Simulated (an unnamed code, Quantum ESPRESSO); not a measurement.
# Mo2CO2 MXene, 1 layer in a field-effect set-up, part 3 of 8

Aim: where the induced charge goes and how the bands change when Mo2CO2 MXene, 1 layer is doped by a gate.

Quantum ESPRESSO 7.5; plane-wave DFT, PBE, GBRV ultrasoft pseudopotentials; geometry by the unnamed code with PAW datasets.

So far. Step 3 (Ground state: neutral sheet, no gate): By band count these two levels touch or overlap: there is no gap, and they are no band edges. Step 3 (Ground state: neutral sheet, no gate): The run needed 25 iterations to bring the estimated error under 1e-07 Ry.

**6. Band structure: neutral sheet, no gate**

The density is frozen and the levels are solved along a path.

The input, g0.bands.in:

```
&control
  prefix = 'g0.bands'
  outdir = './out'
  pseudo_dir = './pseudo'
  calculation = 'bands'
  tefield = .true.
  dipfield = .true.
/
&system
  ibrav = 0
  nat = 5
  ntyp = 3
  ecutwfc = 40
  ecutrho = 200
  occupations = 'smearing'
  smearing = 'fd'
  degauss = 0.004
  edir = 3
  emaxpos = 0.206711
  eopreg = 0.01
  eamp = 0.0
  nbnd = 28
/
&electrons
  conv_thr = 1e-07
  mixing_beta = 0.4
  electron_maxstep = 120
  mixing_mode = 'local-TF'
/
ATOMIC_SPECIES
  O   15.9990  o_pbe_v1.2.uspp.F.UPF
  Mo  95.9500  mo_pbe_v1.uspp.F.UPF
  C   12.0110  c_pbe_v1.2.uspp.F.UPF
CELL_PARAMETERS angstrom
  3.09197531164812 0.00000000000000 -0.00000000000000
  -1.54598765582406 2.67772916776157 -0.00000000000000
  -0.00000000000000 -0.00000000000000 26.51903931870000
ATOMIC_POSITIONS crystal
  O   0.333333333333 0.666666666667 0.415662055325
  Mo  0.666666666667 0.333333333333 0.457851865078
  C   -0.000000000000 -0.000000000000 0.500000000714
  Mo  0.333333333333 0.666666666667 0.542148131529
  O   0.666666666667 0.333333333333 0.584337947354
K_POINTS crystal_b
4
  0.0000000000 0.0000000000 0.0000000000 14
  0.5000000000 0.0000000000 0.0000000000 14
  0.3333333333 0.3333333333 0.0000000000 14
  0.0000000000 0.0000000000 0.0000000000 1
```

Run with:

```sh
> cp -r out/g0.save out/g0.bands.save
> cp out/g0.xml out/g0.bands.xml
> OMP_NUM_THREADS=1 mpirun -n 4 pw.x -nk 4 -in g0.bands.in > g0.bands.out
```

The program printed:

```text
[banner, memory and clock lines left out]
Program PWSCF v.7.5 starts

          URL

     Presently no symmetry can be used with electric field

     Atomic positions and unit cell read from directory:
     ./out/g0.bands.save/

     G-vector sticks info

     bravais-lattice index     =            0
     lattice parameter (alat)  =       5.8430  a.u.
     unit-cell volume          =    1481.6890 (a.u.)^3
     number of atoms/cell      =            5
     number of atomic types    =            3
     number of electrons       =        44.00
     number of Kohn-Sham states=           28
     kinetic-energy cutoff     =      40.0000  Ry
     charge density cutoff     =     200.0000  Ry
     Exchange-correlation= SLA  PW   PBE  PBE
                           (   1   4   3   4   0   0   0)

     celldm(1)=   5.842987  celldm(2)=   0.000000  celldm(3)=   0.000000
     celldm(4)=   0.000000  celldm(5)=   0.000000  celldm(6)=   0.000000

     crystal axes: (cart. coord. in units of alat)
               a(1) = (   1.000000   0.000000  -0.000000 )
               a(2) = (  -0.500000   0.866025  -0.000000 )
               a(3) = (  -0.000000  -0.000000   8.576731 )

     reciprocal axes: (cart. coord. in units 2 pi/alat)
               b(1) = (  1.000000  0.577350  0.000000 )
               b(2) = (  0.000000  1.154701  0.000000 )
               b(3) = (  0.000000  0.000000  0.116595 )

     PseudoPot. # 1 for O  read from file:
     ./pseudo/o_pbe_v1.2.uspp.F.UPF
     Pseudo is Ultrasoft + core correction, Zval =  6.0
     Generated by new atomic code, or converted to UPF format
     Using radial grid of  737 points,  5 beta functions with:
                l(1) =   0
                l(2) =   0
                l(3) =   1
                l(4) =   1
                l(5) =   2
     Q(r) pseudized with  8 coefficients,  rinner =    0.900   0.900   0.900
                                                       0.900   0.900

     PseudoPot. # 2 for Mo read from file:
     ./pseudo/mo_pbe_v1.uspp.F.UPF
     Pseudo is Ultrasoft + core correction, Zval = 14.0
     Generated by new atomic code, or converted to UPF format
     Using radial grid of  889 points,  6 beta functions with:
                l(1) =   0
                l(2) =   0
                l(3) =   1
                l(4) =   1
                l(5) =   2
                l(6) =   2
     Q(r) pseudized with  6 coefficients,  rinner =    1.000   1.000   1.000
                                                       1.000   1.000

     PseudoPot. # 3 for C  read from file:
     ./pseudo/c_pbe_v1.2.uspp.F.UPF
     Pseudo is Ultrasoft + core correction, Zval =  4.0
     Generated by new atomic code, or converted to UPF format
     Using radial grid of  721 points,  4 beta functions with:
                l(1) =   0
                l(2) =   0
                l(3) =   1
                l(4) =   1
     Q(r) pseudized with  8 coefficients,  rinner =    1.100   1.100   1.100

     atomic species   valence    mass     pseudopotential
     O                 6.00    15.99900     O ( 1.00)
     Mo               14.00    95.95000     Mo( 1.00)
     C                 4.00    12.01100     C ( 1.00)

     No symmetry found

   Cartesian axes

     site n.     atom                  positions (alat units)
         1        O      tau(   1) = (  -0.0000000   0.5773503   3.5650215  )
         2        Mo     tau(   2) = (   0.5000000   0.2886751   3.9268721  )
         3        C      tau(   3) = (   0.0000000  -0.0000000   4.2883653  )
         4        Mo     tau(   4) = (  -0.0000000   0.5773503   4.6498585  )
         5        O      tau(   5) = (   0.5000000   0.2886751   5.0117092  )

     number of k points=    43  Fermi-Dirac smearing, width (Ry)=  0.0040
                       cart. coord. in units 2pi/alat
        k(    1) = (   0.0000000   0.0000000   0.0000000), wk =   0.0465116
        k(    2) = (   0.0357143   0.0206197   0.0000000), wk =   0.0465116
        k(    3) = (   0.0714286   0.0412393   0.0000000), wk =   0.0465116
        k(    4) = (   0.1071429   0.0618590   0.0000000), wk =   0.0465116
        k(    5) = (   0.1428571   0.0824786   0.0000000), wk =   0.0465116
        k(    6) = (   0.1785714   0.1030983   0.0000000), wk =   0.0465116
        k(    7) = (   0.2142857   0.1237179   0.0000000), wk =   0.0465116
        k(    8) = (   0.2500000   0.1443376   0.0000000), wk =   0.0465116
        k(    9) = (   0.2857143   0.1649572   0.0000000), wk =   0.0465116
        k(   10) = (   0.3214286   0.1855769   0.0000000), wk =   0.0465116
        k(   11) = (   0.3571429   0.2061965   0.0000000), wk =   0.0465116
        k(   12) = (   0.3928571   0.2268162   0.0000000), wk =   0.0465116
        k(   13) = (   0.4285714   0.2474358   0.0000000), wk =   0.0465116
        k(   14) = (   0.4642857   0.2680555   0.0000000), wk =   0.0465116
        k(   15) = (   0.5000000   0.2886751   0.0000000), wk =   0.0465116
        k(   16) = (   0.4880952   0.3092948   0.0000000), wk =   0.0465116
        k(   17) = (   0.4761905   0.3299144   0.0000000), wk =   0.0465116
        k(   18) = (   0.4642857   0.3505341   0.0000000), wk =   0.0465116
        k(   19) = (   0.4523810   0.3711537   0.0000000), wk =   0.0465116
        k(   20) = (   0.4404762   0.3917734   0.0000000), wk =   0.0465116
        k(   21) = (   0.4285714   0.4123930   0.0000000), wk =   0.0465116
        k(   22) = (   0.4166667   0.4330127   0.0000000), wk =   0.0465116
        k(   23) = (   0.4047619   0.4536324   0.0000000), wk =   0.0465116
        k(   24) = (   0.3928571   0.4742520   0.0000000), wk =   0.0465116
        k(   25) = (   0.3809524   0.4948717   0.0000000), wk =   0.0465116
        k(   26) = (   0.3690476   0.5154913   0.0000000), wk =   0.0465116
        k(   27) = (   0.3571429   0.5361110   0.0000000), wk =   0.0465116
        k(   28) = (   0.3452381   0.5567306   0.0000000), wk =   0.0465116
        k(   29) = (   0.3333333   0.5773503   0.0000000), wk =   0.0465116
        k(   30) = (   0.3095238   0.5361110   0.0000000), wk =   0.0465116
        k(   31) = (   0.2857143   0.4948717   0.0000000), wk =   0.0465116
        k(   32) = (   0.2619048   0.4536324   0.0000000), wk =   0.0465116
        k(   33) = (   0.2380952   0.4123930   0.0000000), wk =   0.0465116
        k(   34) = (   0.2142857   0.3711537   0.0000000), wk =   0.0465116
        k(   35) = (   0.1904762   0.3299144   0.0000000), wk =   0.0465116
        k(   36) = (   0.1666667   0.2886751   0.0000000), wk =   0.0465116
        k(   37) = (   0.1428571   0.2474358   0.0000000), wk =   0.0465116
        k(   38) = (   0.1190476   0.2061965   0.0000000), wk =   0.0465116
[...]
-19.3947 -19.3466 -13.0631  -8.7351  -7.2839  -6.8530  -6.3110  -5.8847
    -5.7390  -5.3009  -4.4135  -3.7217  -2.7474  -0.6760  -0.6406   0.4023
     0.4087   0.9760   1.8835   3.9759

          k = 0.4405 0.3918 0.0000 (  6322 PWs)   bands (ev):

   -63.3352 -63.3044 -37.8804 -37.7820 -37.5031 -37.4097 -37.2805 -37.2477
   -19.3858 -19.3422 -13.0730  -8.6491  -7.2926  -6.8055  -6.3157  -5.9726
    -5.6951  -5.2763  -4.5669  -3.7887  -2.6204  -0.7184  -0.6844   0.4104
     0.4465   1.0083   1.9233   3.9878

          k = 0.4286 0.4124 0.0000 (  6318 PWs)   bands (ev):

   -63.3334 -63.3048 -37.8691 -37.7750 -37.5258 -37.4085 -37.2928 -37.2477
   -19.3759 -19.3374 -13.0835  -8.5474  -7.2940  -6.7711  -6.3339  -6.0442
    -5.6374  -5.2580  -4.7178  -3.8737  -2.4913  -0.7678  -0.7414   0.4138
     0.4931   1.0464   1.9846   3.9934

          k = 0.4167 0.4330 0.0000 (  6344 PWs)   bands (ev):

   -63.3314 -63.3053 -37.8559 -37.7673 -37.5504 -37.4091 -37.3039 -37.2487
   -19.3655 -19.3325 -13.0937  -8.4321  -7.2906  -6.7533  -6.3734  -6.0890
    -5.5658  -5.2442  -4.8585  -3.9758  -2.3616  -0.8242  -0.8109   0.4203
     0.5384   1.0862   2.0725   3.9881

          k = 0.4048 0.4536 0.0000 (  6360 PWs)   bands (ev):

   -63.3292 -63.3059 -37.8410 -37.7593 -37.5763 -37.4126 -37.3119 -37.2508
   -19.3552 -19.3278 -13.1031  -8.3059  -7.2865  -6.7533  -6.4319  -6.1068
    -5.4820  -5.2337  -4.9817  -4.0927  -2.2316  -0.8907  -0.8877   0.4312
     0.5790   1.1233   2.1900   3.9661

          k = 0.3929 0.4743 0.0000 (  6356 PWs)   bands (ev):

   -63.3268 -63.3067 -37.8247 -37.7514 -37.6028 -37.4195 -37.3157 -37.2542
   -19.3453 -19.3235 -13.1109  -8.1723  -7.2874  -6.7687  -6.4977  -6.1069
    -5.3895  -5.2256  -5.0810  -4.2210  -2.1012  -0.9773  -0.9588   0.4477
     0.6117   1.1547   2.3361   3.9203

          k = 0.3810 0.4949 0.0000 (  6344 PWs)   bands (ev):

   -63.3244 -63.3077 -37.8070 -37.7441 -37.6294 -37.4290 -37.3151 -37.2587
   -19.3364 -19.3199 -13.1169  -8.0353  -7.3006  -6.7936  -6.5605  -6.0977
    -5.2963  -5.2199  -5.1480  -4.3566  -1.9694  -1.0663  -1.0374   0.4701
     0.6344   1.1794   2.5058   3.8433

          k = 0.3690 0.5155 0.0000 (  6356 PWs)   bands (ev):

   -63.3219 -63.3090 -37.7881 -37.7380 -37.6554 -37.4393 -37.3111 -37.2644
   -19.3288 -19.3172 -13.1209  -7.8995  -7.3331  -6.8195  -6.6141  -6.0840
    -5.2442  -5.2173  -5.1439  -4.4944  -1.8356  -1.1529  -1.1232   0.4981
     0.6452   1.1976   2.6916   3.7324

          k = 0.3571 0.5361 0.0000 (  6352 PWs)   bands (ev):

   -63.3193 -63.3105 -37.7683 -37.7337 -37.6803 -37.4482 -37.3047 -37.2713
   -19.3228 -19.3156 -13.1230  -7.7704  -7.3887  -6.8390  -6.6543  -6.0690
    -5.2500  -5.2188  -5.0569  -4.6289  -1.6998  -1.2320  -1.2145   0.5303
     0.6430   1.2103   2.8848   3.5927

          k = 0.3452 0.5567 0.0000 (  6350 PWs)   bands (ev):

   -63.3169 -63.3123 -37.7480 -37.7316 -37.7033 -37.4542 -37.2968 -37.2792
   -19.3185 -19.3152 -13.1237  -7.6532  -7.4644  -6.8495  -6.6787  -6.0564
    -5.2503  -5.2257  -4.9576  -4.7533  -1.5653  -1.3061  -1.2993   0.5648
     0.6275   1.2178   3.0771   3.4330

          k = 0.3333 0.5774 0.0000 (  6354 PWs)   bands (ev):

   -63.3145 -63.3144 -37.7318 -37.7318 -37.7196 -37.4563 -37.2880 -37.2879
   -19.3162 -19.3158 -13.1237  -7.5526  -7.5526  -6.8524  -6.6866  -6.0509
    -5.2388  -5.2387  -4.8602  -4.8601  -1.4775  -1.3512  -1.3511   0.5993
     0.5994   1.2204   3.2605   3.2607

          k = 0.3095 0.5361 0.0000 (  6362 PWs)   bands (ev):

   -63.3198 -63.3102 -37.7608 -37.7375 -37.6821 -37.4480 -37.3075 -37.2690
   -19.3216 -19.3168 -13.1258  -7.7311  -7.4074  -6.8452  -6.6641  -6.0828
    -5.2872  -5.1984  -4.9857  -4.6824  -1.6405  -1.4021  -1.0992   0.5141
     0.6605   1.2090   2.8949   3.5785

          k = 0.2857 0.4949 0.0000 (  6358 PWs)   bands (ev):

   -63.3266 -63.3067 -37.7830 -37.7446 -37.6399 -37.4261 -37.3280 -37.2500
   -19.3322 -19.3248 -13.1387  -7.8676  -7.3204  -6.8301  -6.6412  -6.1750
    -5.3777  -5.1661  -4.9536  -4.5383  -1.8318  -1.3961  -0.8176   0.4189
     0.7013   1.1715   2.5157   3.8135

          k = 0.2619 0.4536 0.0000 (  6362 PWs)   bands (ev):

   -63.3349 -63.3044 -37.7919 -37.7458 -37.6009 -37.3957 -37.3468 -37.2325
   -19.3475 -19.3396 -13.1702  -7.9294  -7.2641  -6.8102  -6.6834  -6.2845
    -5.4729  -5.1612  -4.8075  -4.4419  -1.9962  -1.3814  -0.5760   0.3635
     0.7161   1.1051   2.1343   3.9661

          k = 0.2381 0.4124 0.0000 (  6360 PWs)   bands (ev):

   -63.3446 -63.3033 -37.7883 -37.7362 -37.5679 -37.3615 -37.3596 -37.2172
   -19.3671 -19.3610 -13.2228  -7.9057  -7.2406  -6.7854  -6.7654  -6.4218
    -5.5152  -5.1812  -4.6102  -4.4067  -2.1274  -1.4114  -0.4014   0.3883
     0.6999   1.0115   1.7656   3.9971

          k = 0.2143 0.3712 0.0000 (  6360 PWs)   bands (ev):

   -63.3554 -63.3035 -37.7759 -37.7134 -37.5421 -37.3619 -37.3265 -37.2048
   -19.3909 -19.3896 -13.2917  -7.8086  -7.2866  -6.7959  -6.7508  -6.6097
    -5.5021  -5.2100  -4.4359  -4.3847  -2.2367  -1.4947  -0.2975   0.4763
     0.6299   0.9015   1.4433   3.7539

          k = 0.1905 0.3299 0.0000 (  6348 PWs)   bands (ev):

   -63.3669 -63.3049 -37.7618 -37.6774 -37.5192 -37.3524 -37.2928 -37.1954
   -19.4267 -19.4187 -13.3662  -7.6776  -7.4078  -6.8261  -6.7471  -6.6857
    -5.4617  -5.2296  -4.5171  -4.1322  -2.3444  -1.6010  -0.2464   0.4535
     0.5378   0.8196   1.2294   3.2992

          k = 0.1667 0.2887 0.0000 (  6322 PWs)   bands (ev):

   -63.3789 -63.3073 -37.7544 -37.6298 -37.4899 -37.3345 -37.2621 -37.1891
   -19.4730 -19.4504 -13.4340  -7.5780  -7.5767  -7.0048  -6.6947  -6.5502
    -5.3881  -5.2286  -4.6307  -3.8559  -2.4578  -1.7059  -0.2349   0.1682
     0.4572   0.8406   1.1416   2.7737

          k = 0.1429 0.2474 0.0000 (  6322 PWs)   bands (ev):

   -63.3908 -63.3104 -37.7581 -37.5732 -37.4483 -37.3125 -37.2356 -37.1858
   -19.5281 -19.4853 -13.4850  -7.7821  -7.5496  -7.1519  -6.6465  -6.3309
    -5.2461  -5.1955  -4.7615  -3.5749  -2.5592  -1.8074  -0.3297  -0.0882
     0.2879   0.8917   1.1220   2.2536

          k = 0.1190 0.2062 0.0000 (  6288 PWs)   bands (ev):

   -63.4020 -63.3139 -37.7705 -37.5113 -37.3980 -37.2893 -37.2140 -37.1851
   -19.5900 -19.5222 -13.5139  -7.9996  -7.5810  -7.2847  -6.5857  -6.0971
    -5.0939  -5.0170  -4.9029  -3.3245  -2.6184  -1.9177  -0.6295  -0.1719
     0.0820   0.9211   1.1247   1.7995

          k = 0.0952 0.1650 0.0000 (  6272 PWs)   bands (ev):

   -63.4121 -63.3174 -37.7868 -37.4483 -37.3482 -37.2646 -37.1984 -37.1866
   -19.6541 -19.5588 -13.5214  -8.2075  -7.6344  -7.4192  -6.4821  -5.9548
    -5.0840  -4.8297  -4.7118  -3.1497  -2.6226  -2.0537  -0.9562  -0.2371
    -0.1412   0.9341   1.1259   1.4566

          k = 0.0714 0.1237 0.0000 (  6258 PWs)   bands (ev):

   -63.4205 -63.3205 -37.8028 -37.3882 -37.3094 -37.2363 -37.1946 -37.1848
   -19.7144 -19.5922 -13.5133  -8.3875  -7.6840  -7.5469  -6.3340  -5.9215
    -5.2507  -4.4536  -4.3527  -3.0859  -2.6048  -2.2352  -1.2338  -0.3447
    -0.3272   0.9536   1.1151   1.2309

          k = 0.0476 0.0825 0.0000 (  6281 PWs)   bands (ev):

   -63.4269 -63.3230 -37.8160 -37.3348 -37.2862 -37.2066 -37.2030 -37.1795
   -19.7639 -19.6193 -13.4980  -8.5260  -7.7180  -7.6507  -6.1689  -5.9404
    -5.4034  -4.0121  -3.9617  -3.1250  -2.6499  -2.4818  -1.4091  -0.4864
    -0.4362   0.9940   1.0934   1.0942

          k = 0.0238 0.0412 0.0000 (  6289 PWs)   bands (ev):

   -63.4308 -63.3246 -37.8245 -37.2922 -37.2747 -37.2167 -37.1844 -37.1769
   -19.7965 -19.6369 -13.4844  -8.6132  -7.7355  -7.7175  -6.0336  -5.9680
    -5.5087  -3.5681  -3.5601  -3.2038  -2.8372  -2.7954  -1.4604  -0.5589
    -0.5363   1.0196   1.0412   1.0716

          k = 0.0000 0.0000 0.0000 (  6311 PWs)   bands (ev):

   -63.4322 -63.3252 -37.8274 -37.2712 -37.2712 -37.2276 -37.1763 -37.1763
   -19.8079 -19.6431 -13.4791  -8.6429  -7.7404  -7.7404  -5.9802  -5.9802
    -5.5460  -3.2466  -3.1987  -3.1987  -3.1237  -3.1237  -1.4583  -0.5798
    -0.5798   0.9956   1.0625   1.0625

     XML data file, pseudopotentials, collected wavefunctions

[key lines of the parts left out:]
Dipole field          0.0000 Ry au,
```

This step gave:

| Property | Result |
| --- | --- |
| valence top, on the run's zero | -0.5934 eV |
| conduction bottom, on the run's zero | -1.461 eV |

Band numbers count within the set of bands kept for display. Electronic bands along the path, in eV, zero at the Fermi level; # counts the bands kept:

```tsv
point	#8	#9	#10	#11	#12	#13	#14	#15
Γ	-2.30	-2.30	-2.22	-2.22	-0.56	0.32	0.32	1.90
halfway	-3.66	-2.80	-1.92	-0.64	0.44	0.79	1.28	1.81
M	-3.11	-2.71	-2.18	0.31	0.33	1.21	1.31	1.82
halfway	-3.96	-3.07	-1.46	0.08	0.09	1.32	1.44	1.99
K	-3.96	-3.96	-0.58	-0.45	-0.45	1.50	1.50	2.12
halfway	-3.73	-2.95	-1.56	-0.80	0.67	1.07	1.36	1.74
Γ	-2.30	-2.30	-2.22	-2.22	-0.56	0.32	0.32	1.90
```

By band count these two levels touch or overlap: there is no gap, and they are no band edges.

[end of part 3 of 8]

[Logs are printed without paths, hosts, clocks, repeated set-up lines and the standing remarks that a program may print on its own settings, such as how far it seeks lower states.]

[Hosts, paths, dates, database ids (printed as entryN), source tags and the programs' standing remarks are cut or masked in the printed files.]

[Maps of the electrostatic potential energy from the unnamed code leave out the sawtooth potential of an applied field or a dipole correction, so their vacuum need not be flat; planar profiles and work functions include it.]
